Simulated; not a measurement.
# Scatterers in a linear Ni chain, part 2 of 6

Which defect blocks the current most, and in which spin?

DFT PBE, plane waves, PAW; relaxation of a chain's period (the session's first sound run).

So far, absolute moment (μB): step 2 (the relaxed wire) 1.19.

### 3. Bands of the perfect wire

This step: DFT PBE, plane waves, PAW; channels and complex bands of a perfect chain.

At the relaxed period the Bloch states of the perfect chain are found at each energy: those that move forward count the open channels, and those that decay describe how a disturbance dies away inside the wire itself. An energy step of 0.035 eV is under the 0.039 eV that the program asks for its thermal average at 300 K.

The input, input.yaml:

```yaml
crystal:
  lattice:
    - [7.5, 0.0, 0.0]
    - [0.0, 7.5, 0.0]
    - [0.0, 0.0, 2.1798291934]
  atoms:
    - { symbol: Ni, position: [0.5, 0.5, 0.0], spin: 1.11 }
magnetization:
  spin_polarized: true
kpoints:
  mp_grid: { grid: [1, 1, 37] }
scf:
  occupations: { method: fermi_dirac, width: 0.05 }
hamiltonian:
  xc: pbe
output:
  transmission:
    e_range: [-2, 2]
    de: 0.035
    kmesh: [1, 1]
    reduced_basis: true
    leads: [[0, 0]]
```

Started as:

```
$ dft run input.yaml --threads 4 --pin off --max-ram 8192MiB --backend cpu --events-out ev --progress --plain --runs-dir out
```

Numbers of over 12 decimals in the logs are rounded to 6 here.

Output:

```text
[...]
Crystal: 1 atoms, lattice volume = 122.615 Å³
Basis set: ecut = 420 eV, 2431 PW (Γ)
Bands: 14, of which v1, the nominal top of the filled ones, is band 9 counted from 1 (8 counted from 0)
Symmetry: 16 space group operations
[...]
k-points: 19 of 37
[...]
Starting moments: Σ|m| = 1.11 μB on 1 of 1 site
[...]
SCF iter   1: F=—  HF=-5835.723275 eV  |F-HF|=—  |Δ(HF+E_count)|=         —  Δρ=2.83e-2 (↑2.83e-2 ↓1.18e-2)  dr2=1.44e0  dr2_m=1.31e-1  M=1.263 μB ∫|m|=1.277 μB  β_m=0.30  ethr=3.10e-3  ⟨swp⟩=5.3  Hψ=3116  notcnv=0
[...]
SCF iter  26: F=-5836.959328 eV  HF=-5836.959328 eV  |F-HF|=5.69e-9  |Δ(HF+E_count)|=   2.79e-8  Δρ=3.44e-6 (↑1.02e-6 ↓3.44e-6)  dr2=9.13e-9  dr2_m=3.20e-9  M=1.139 μB ∫|m|=1.182 μB  ethr=5.56e-10  ⟨swp⟩=3.3  Hψ=1997  notcnv=0
SCF 1 converged in 26 iterations: F = -5836.959328 eV  dr2 = 9.13e-9
[...]
transmission: 6 of 36 steps passed
transmission: 9 of 36 steps passed
[...]
transmission: 36 of 36 steps passed
Symmetry: 8 space group operations
[...]
SCF iter   4: F=-5836.959327 eV  HF=-5836.959327 eV  |F-HF|=2.98e-10  |Δ(HF+E_count)|=   4.84e-7  Δρ=3.04e-6 (↑1.29e-6 ↓3.04e-6)  dr2=1.54e-9  dr2_m=4.46e-9  M=1.139 μB ∫|m|=1.182 μB  ethr=5.56e-10  ⟨swp⟩=1.8  Hψ=1324  notcnv=0
an SCF along what the orbitals of the run's state read of its open shells (or to have them read: on a GPU, or by another smearing), with 8 of the crystal's symmetry operations given up, reached no lower state that the run goes on to. This is no proof of a minimum
[...]
SCF iter   3: F=—  HF=-5836.959326 eV  |F-HF|=—  |Δ(HF+E_count)|=   2.19e-6  Δρ=1.32e-4 (↑8.69e-5 ↓1.32e-4)  dr2=2.93e-5  dr2_m=1.04e-6  M=1.139 μB ∫|m|=1.181 μB  ethr=1.82e-6  ⟨swp⟩=1.0  Hψ=1489  notcnv=0
[...]
SCF converged after 26 iterations
Magnetization: 1.1391 μB (9.5695 up, 8.4305 down)
Absolute magnetization: 1.1823 μB (∫|ρ↑−ρ↓|, with the PAW one-centre terms)
[...]
Per-site moments (μB) at R_I (Å): [(1.100076, 0.899180)]
Free energy (F): -5836.959328 eV
[...]
Internal energy: -5836.938424 eV  (E = F + TS)
E sigma→0 (E₀):  -5836.948876 eV
Entropy (-TS):   -0.020904 eV (-20.904 meV/atom)
Fermi energy:    -2.848350 eV
[...]
--- Band table (eV; the first three rows and the last of 38) ---
  k-point 0 ↑: bands = [... 5 lower, -4.7019, -4.6264, -4.2699, -3.5337, -3.5337, -0.2914, -0.2914, 1.5805, ... 1 higher]
  k-point 1 ↑: bands = [... 5 lower, -4.6883, -4.6226, -4.2659, -3.5608, -3.5608, -0.2535, -0.2535, 1.6027, ... 1 higher]
  k-point 2 ↑: bands = [... 5 lower, -4.6472, -4.6113, -4.2540, -3.6385, -3.6385, -0.1430, -0.1430, 1.6693, ... 1 higher]
  k-point 18 ↓: bands = [... 5 lower, -4.7342, -3.0210, -2.6918, -2.4121, 1.3949, 5.3384, 7.5552, 7.5552, ... 1 higher]
--- Transmission ---
  basis      : 497 plane waves across, 3 finite elements along
  points     : 1, standing for a mesh of 1 x 1
  filling    : by the input's occupations and mesh, since the crystals that have channels conduct as metals do. If one of these is a semiconductor, that mesh has misplaced its level
  energies   : 115 from -2.000000 to 1.990000 eV about the Fermi level, 0.035000 eV apart; the leads are filled to 0.000000 eV, and channels, transmission and decay are at -0.005000 eV
  crystal 0  : Ni1, at the sites [0, 0], period 2.1798 Å: whole cells are its period
    offset         : up to 0.0000 Å between an atom of the period and one for which it stands
    filled         : 0.7 meV over the level at which it is neutral
    channels       : 1.000000e0 up, 5.000000e0 down
    conductance    : 4.1317e14 S/m² at 300 K; may be off by some 0.0 % by where its bands' edges are placed, 0.0 % from the distance to neutral
```

It took 9.1 s on 4 threads of AMD EPYC 9R45, shared host; peak memory 0.54 GiB; 30 s of CPU time.

Reading the cycles: dr2 is the Hartree energy of the density residual (eV), the measure of convergence; HF is the Harris–Foulkes estimate of the energy, which meets the free energy F at convergence.

Numbers from this step:

```yaml
energy_at_zero_smearing: -5836.9489 eV
total_moment: 1.139 μB
absolute_moment: 1.182 μB
channels_at_the_energy_nearest_the_fermi_level_spin_up: 1
channels_at_the_energy_nearest_the_fermi_level_spin_down: 5
conductance_of_the_lead_as_this_run_defines_it: 3.000 G₀
band_gap: 0 eV
```

Table of open channels of the lead by energy, zero at the Fermi level:

```csv
energy (eV),spin up,spin down
-2.000,3,1
-1.790,4,3
-1.615,5,3
-1.405,6,3
-1.195,5,4
-0.985,5,4
-0.810,4,4
-0.600,1,5
-0.390,1,6
-0.215,1,6
-0.005,1,5
0.205,1,4
0.415,1,4
0.590,1,3
0.800,1,1
1.010,1,1
1.185,1,1
1.395,1,1
1.605,1,1
1.815,1,1
```

Spin up; the slowest values at each energy, most degenerate partners merged, listed up to 1.5 1/Å. Table of Im kz of the slowest decaying states by energy, zero at the Fermi level:

```csv
energy (eV),decay 1 (Å⁻¹),decay 2 (Å⁻¹),decay 3 (Å⁻¹),decay 4 (Å⁻¹)
-2.000,0.255,0.561,0.822,1.32
-1.790,0.138,0.682,1.30,1.31
-1.615,0.514,1.29,1.29,1.45
-1.405,1.27,1.27,1.43,-
-1.195,0.291,1.25,1.25,1.40
-0.985,0.604,1.22,1.23,1.38
-0.810,0.287,0.749,1.20,1.22
-0.600,0.135,0.241,0.593,0.876
-0.390,0.240,0.361,0.759,0.974
-0.215,0.292,0.434,0.861,1.04
-0.005,0.334,0.507,0.958,1.11
0.205,0.363,0.567,1.04,1.08
0.415,0.381,0.619,1.05,1.10
0.590,0.390,0.658,1.03,1.11
0.800,0.394,0.700,1.00,1.10
1.010,0.391,0.737,0.971,1.09
1.185,0.384,0.766,0.946,1.08
1.395,0.368,0.798,0.914,1.06
1.605,0.346,0.827,0.882,1.05
1.815,0.315,0.848,0.854,1.04
```

Spin down; the slowest values at each energy, most degenerate partners merged, listed up to 1.5 1/Å. Im kz of the slowest decaying states against energy, zero at the Fermi level:

| energy (eV) | decay 1 (Å⁻¹) | decay 2 (Å⁻¹) | decay 3 (Å⁻¹) | decay 4 (Å⁻¹) |
| --- | --- | --- | --- | --- |
| -2.000 | 0.233 | 0.579 | 1.05 | 1.13 |
| -1.790 | 0.497 | 0.981 | 1.08 | 1.28 |
| -1.615 | 0.415 | 0.914 | 1.02 | 1.27 |
| -1.405 | 0.280 | 0.817 | 0.949 | 1.25 |
| -1.195 | 0.690 | 0.860 | 1.23 | 1.25 |
| -0.985 | 0.507 | 0.750 | 1.21 | 1.23 |
| -0.810 | 0.205 | 0.629 | 1.19 | 1.21 |
| -0.600 | 0.408 | 1.17 | 1.19 | 1.35 |
| -0.390 | 1.15 | 1.16 | 1.32 | - |
| -0.215 | 1.13 | 1.14 | 1.30 | 1.49 |
| -0.005 | 0.461 | 1.11 | 1.12 | 1.28 |
| 0.205 | 0.249 | 0.664 | 1.09 | 1.10 |
| 0.415 | 0.554 | 0.798 | 1.06 | 1.08 |
| 0.590 | 0.226 | 0.694 | 0.885 | 1.04 |
| 0.800 | 0.162 | 0.347 | 0.817 | 0.971 |
| 1.010 | 0.221 | 0.433 | 0.913 | 0.979 |
| 1.185 | 0.249 | 0.490 | 0.953 | 0.979 |
| 1.395 | 0.267 | 0.548 | 0.922 | 1.00 |
| 1.605 | 0.271 | 0.598 | 0.890 | 0.989 |
| 1.815 | 0.264 | 0.642 | 0.856 | 0.977 |

By hand: the program gives 4.1317 × 10^14 S/m² over the cell's cross-section of 56.25 Å² = 5.625 × 10^-19 m², so one cell conducts 2.324 × 10^-4 S. Divided by G0 = 2e²/h = 7.748 × 10^-5 S this is 3.00 G0, a resistance of 4.30 kΩ.

At the computed energy nearest the Fermi level there are 1 spin-up and 5 spin-down channels, and the thermal average gives 3.00 G₀.

### 4. Relaxation of the scattering region, 14 atoms, defect one Ni replaced by Al

This step: DFT PBE, plane waves, PAW; relaxation of a junction in a chain, ends held.

System of this step: linear Ni chain, one Ni replaced by Al. The cell holds 14 atoms: 13 Ni and 1 Al. Cell: a = 7.500 Å, b = 7.500 Å, c = 30.464 Å, α = 90.0°, β = 90.0°, γ = 90.0°. Regions: held atoms, 7 atoms (7 Ni); free atoms, 7 atoms (6 Ni and 1 Al). Vacuum lies along a and b. The structure's axis is c.

7 atoms at the defect are free to relax, while 7 stay where the perfect chain has them, so that the ends still repeat as a lead.

The input, input.yaml:

```yaml
crystal:
  lattice:
    - [7.5, 0.0, 0.0]
    - [0.0, 7.5, 0.0]
    - [0.0, 0.0, 30.463608708]
  atoms:
    - { symbol: Ni, position: [0.5, 0.5, 0.0], spin: 1.11 }
    - { symbol: Ni, position: [0.5, 0.5, 0.071555186], spin: 1.11 }
    - { symbol: Ni, position: [0.5, 0.5, 0.143110372], spin: 1.11 }
    - { symbol: Ni, position: [0.5, 0.5, 0.214665559], spin: 1.11 }
    - { symbol: Ni, position: [0.5, 0.5, 0.286220745], spin: 1.11 }
    - { symbol: Ni, position: [0.5, 0.5, 0.357775931], spin: 1.11 }
    - { symbol: Ni, position: [0.5, 0.5, 0.429331117], spin: 1.11 }
    - { symbol: Al, position: [0.5, 0.5, 0.5] }
    - { symbol: Ni, position: [0.5, 0.5, 0.570668883], spin: 1.11 }
    - { symbol: Ni, position: [0.5, 0.5, 0.642224069], spin: 1.11 }
    - { symbol: Ni, position: [0.5, 0.5, 0.713779255], spin: 1.11 }
    - { symbol: Ni, position: [0.5, 0.5, 0.785334441], spin: 1.11 }
    - { symbol: Ni, position: [0.5, 0.5, 0.856889628], spin: 1.11 }
    - { symbol: Ni, position: [0.5, 0.5, 0.928444814], spin: 1.11 }
magnetization:
  spin_polarized: true
kpoints:
  mp_grid: { grid: [1, 1, 2] }
scf:
  occupations: { method: fermi_dirac, width: 0.05 }
hamiltonian:
  xc: pbe
relax:
  constraints: [{ sites: [0, 1, 2, 3, 11, 12, 13] }]
  f_tol: 0.03
  max_steps: 40
```

Output:

```text
[...]
Crystal: 14 atoms, lattice volume = 1713.578 Å³
Basis set: ecut = 420 eV, 33597 PW (Γ), exchange–correlation on 108×108×432 points (8 copies of the dense FFT grid, shifted against one another)
Bands: 151, of which v1, the nominal top of the filled ones, is band 119 counted from 1 (118 counted from 0)
Symmetry: 16 space group operations
[...]
k-points: 2
[...]
Starting moments: Σ|m| = 14.43 μB on 13 of 14 sites
[...]
SCF iter   1: F=—  HF=-76398.505918 eV  |F-HF|=—  |Δ(HF+E_count)|=         —  Δρ=2.81e-2 (↑2.81e-2 ↓1.61e-2)  dr2=2.78e1  dr2_m=1.28e0  M=15.948 μB ∫|m|=16.107 μB  β_m=0.30  ethr=3.10e-3  ⟨swp⟩=7.5  Hψ=2637  notcnv=0  defer=6
[...]
SCF iter  27: F=-76416.754678 eV  HF=-76416.754679 eV  |F-HF|=8.50e-7  |Δ(HF+E_count)|=   1.38e-8  Δρ=6.31e-6 (↑8.27e-7 ↓6.31e-6)  dr2=9.22e-7  dr2_m=1.45e-7  M=13.994 μB ∫|m|=14.627 μB  ethr=8.55e-10  ⟨swp⟩=1.5  Hψ=1452  notcnv=0
[...]
SCF 1 converged in 27 iterations: F = -76416.754678 eV  dr2 = 9.22e-7
[...]
relax step   1: F+E_penalty+E_count = -76416.75467838 eV  Δ(F+E_penalty+E_count) = +0.000e0 eV  max|allowed force component| = 6.286e-1 eV/Å  Δτ_max = 0.0000 Å  (27 SCF iters, dr2 threshold 2.25e-5 eV, accepted)
[...]
Starting moments: Σ|m| = 14.43 μB on 13 of 14 sites; this step starts from the density that it was given
[...]
SCF iter   9: F=-76416.822059 eV  HF=-76416.822065 eV  |F-HF|=6.03e-6  |Δ(HF+E_count)|=   2.00e-7  Δρ=1.71e-5 (↑2.98e-6 ↓1.71e-5)  dr2=6.50e-6  dr2_m=9.71e-7  M=13.997 μB ∫|m|=14.650 μB  ethr=9.87e-10  ⟨swp⟩=2.0  Hψ=1489  notcnv=0
SCF 2 converged in 9 iterations: F = -76416.822059 eV  dr2 = 6.50e-6
relax step   2: F+E_penalty+E_count = -76416.82205883 eV  Δ(F+E_penalty+E_count) = -6.738e-2 eV  max|allowed force component| = 3.278e-1 eV/Å  Δτ_max = 0.0422 Å  (9 SCF iters, dr2 threshold 2.47e-5 eV, accepted)
SCF iter   1: F=—  HF=-76416.855099 eV  |F-HF|=—  |Δ(HF+E_count)|=         —  Δρ=2.41e-3 (↑1.69e-3 ↓2.41e-3)  dr2=1.29e-1  dr2_m=1.64e-2  M=14.000 μB ∫|m|=14.652 μB  β_m=0.30  ethr=5.34e-4  ⟨swp⟩=4.0  Hψ=1256  notcnv=0  defer=72
[...]
SCF iter  10: F=-76416.851685 eV  HF=-76416.851687 eV  |F-HF|=2.02e-6  |Δ(HF+E_count)|=   1.51e-7  Δρ=1.05e-5 (↑8.89e-7 ↓1.05e-5)  dr2=2.25e-6  dr2_m=4.01e-7  M=14.000 μB ∫|m|=14.677 μB  ethr=1.64e-10  ⟨swp⟩=1.5  Hψ=1554  notcnv=0
SCF 3 converged in 10 iterations: F = -76416.851685 eV  dr2 = 2.25e-6
relax step   3: F+E_penalty+E_count = -76416.85168522 eV  Δ(F+E_penalty+E_count) = -2.963e-2 eV  max|allowed force component| = 3.748e-2 eV/Å  Δτ_max = 0.0521 Å  (10 SCF iters, dr2 threshold 6.71e-6 eV, accepted)
SCF iter   1: F=—  HF=-76416.852349 eV  |F-HF|=—  |Δ(HF+E_count)|=         —  Δρ=1.19e-4 (↑8.71e-5 ↓1.19e-4)  dr2=7.21e-4  dr2_m=7.68e-5  M=14.000 μB ∫|m|=14.679 μB  β_m=0.65  ethr=1.31e-6  ⟨swp⟩=2.0  Hψ=1108  notcnv=0  defer=72
[...]
SCF iter  10: F=-76416.851810 eV  HF=-76416.851810 eV  |F-HF|=3.35e-8  |Δ(HF+E_count)|=  4.95e-10  Δρ=1.25e-6 (↑1.53e-7 ↓1.25e-6)  dr2=3.62e-8  dr2_m=6.02e-9  M=14.000 μB ∫|m|=14.680 μB  ethr=2.33e-12  ⟨swp⟩=2.0  Hψ=1561  notcnv=0
SCF 4 converged in 10 iterations: F = -76416.851810 eV  dr2 = 3.62e-8
relax step   4: F+E_penalty+E_count = -76416.85181011 eV  Δ(F+E_penalty+E_count) = -1.249e-4 eV  max|allowed force component| = 1.331e-3 eV/Å  Δτ_max = 0.0035 Å  (10 SCF iters, accepted)
SCF converged after 10 iterations
Magnetization: 14.0001 μB (125.5000 up, 111.5000 down)
Absolute magnetization: 14.6819 μB (∫|ρ↑−ρ↓|, with the PAW one-centre terms)
[...]
Per-site moments (μB) at R_I (Å): [(1.116366, 0.899180), (1.104940, 0.899180), (1.090862, 0.899180), (1.100765, 0.879722), (1.100012, 0.879472), (1.055862, 0.879472), (0.722363, 0.903147), (-0.020628, 0.923240), (0.722363, 0.903147), (1.055862, 0.879472), (1.100012, 0.879472), (1.100765, 0.879722), (1.090862, 0.899180), (1.104940, 0.899180)]
Free energy (F): -76416.851810 eV
[...]
Internal energy: -76416.577118 eV  (E = F + TS)
E sigma→0 (E₀):  -76416.714464 eV
Entropy (-TS):   -0.274692 eV (-19.621 meV/atom)
Fermi energy:    -2.753475 eV
[...]
--- Forces (eV/Å), atoms counted from 1 ---
  atom   1  Ni     0.00000000    -0.00000000     0.00000000
  atom   2  Ni     0.00000000     0.00000000    -0.19331040
  atom   3  Ni     0.00000000     0.00000000     0.03014371
  atom   4  Ni    -0.00000000     0.00000000    -0.17997116
  atom   5  Ni     0.00000000     0.00000000     0.00044835
  atom   6  Ni    -0.00000000     0.00000000    -0.00112044
  atom   7  Ni    -0.00000000     0.00000000     0.00133073
  atom   8  Al     0.00000000     0.00000000     0.00000000
  atom   9  Ni    -0.00000000    -0.00000000    -0.00133073
  atom  10  Ni     0.00000000     0.00000000     0.00112044
  atom  11  Ni     0.00000000     0.00000000    -0.00044835
  atom  12  Ni    -0.00000000     0.00000000     0.17997116
  atom  13  Ni     0.00000000     0.00000000    -0.03014371
  atom  14  Ni     0.00000000     0.00000000     0.19331040
  max |Σ_I F_I| component: 2.78e-17 eV/Å
--- Relaxed structure (4 steps of the walk, 4 accepted, 0 SCFs on fresh bases) ---
  F+E_penalty+E_count = -76416.85181011 eV   max|allowed force component| = 1.331e-3 eV/Å
  atoms:
    - { symbol: Ni, position: [0.5, 0.5, 0.0] }
    - { symbol: Ni, position: [0.5, 0.5, 0.071555] }
    - { symbol: Ni, position: [0.5, 0.5, 0.143110] }
    - { symbol: Ni, position: [0.5, 0.5, 0.214666] }
    - { symbol: Ni, position: [0.5, 0.5, 0.284672] }
    - { symbol: Ni, position: [0.5, 0.5, 0.354659] }
    - { symbol: Ni, position: [0.5, 0.5, 0.426530] }
    - { symbol: Al, position: [0.5, 0.5, 0.500000] }
    - { symbol: Ni, position: [0.5, 0.5, 0.573470] }
    - { symbol: Ni, position: [0.5, 0.5, 0.645341] }
    - { symbol: Ni, position: [0.5, 0.5, 0.715328] }
    - { symbol: Ni, position: [0.5, 0.5, 0.785334] }
    - { symbol: Ni, position: [0.5, 0.5, 0.856890] }
    - { symbol: Ni, position: [0.5, 0.5, 0.928445] }
```

Elapsed: 38 s, on 4 threads; peak memory 4 GiB; 2.4 min of CPU time.

The steps of the relaxation:

| step | energy less that of the first step (eV) | largest force component (eV/Å) |
| --- | --- | --- |
| 1 | 0.0000 | 0.6286 |
| 2 | -0.0674 | 0.3278 |
| 3 | -0.0970 | 0.0375 |
| 4 | -0.0971 | 0.0013 |

Forces are held to the 16 operations that the run works with; a distortion that breaks them can't arise in this run.

The atoms that moved most (Å):

```
atom     dx     dy      dz  length
 Ni6  0.000  0.000  -0.095   0.095
Ni10  0.000  0.000   0.095   0.095
 Ni7  0.000  0.000  -0.085   0.085
 Ni9  0.000  0.000   0.085   0.085
 Ni5  0.000  0.000  -0.047   0.047
Ni11  0.000  0.000   0.047   0.047
```

This step gave:

```yaml
energy_at_zero_smearing: -76416.7145 eV
total_moment: 14.00 μB
absolute_moment: 14.68 μB
```

Site moment by atom:

```
atom  site moment (μB)
 Ni1              1.12
 Ni2              1.10
 Ni3              1.09
 Ni4              1.10
 Ni5              1.10
 Ni6              1.06
 Ni7              0.72
 Al8             -0.02
 Ni9              0.72
Ni10              1.06
Ni11              1.10
Ni12              1.10
Ni13              1.09
Ni14              1.10
```

The largest force component on a free atom ends at 0.001 eV/Å, under the limit of 0.03. Al ends nearest to Ni at 2.24 Å and Ni at 2.24 Å.

(Continued in part 3 of 6.)

[Logs are printed without paths, hosts, clocks, repeated set-up lines and the standing remarks that a program may print on its own settings, such as how far it seeks lower states.]

[Hosts, paths, dates, database ids (printed as entryN), source tags and the programs' standing remarks are cut or masked in the printed files.]
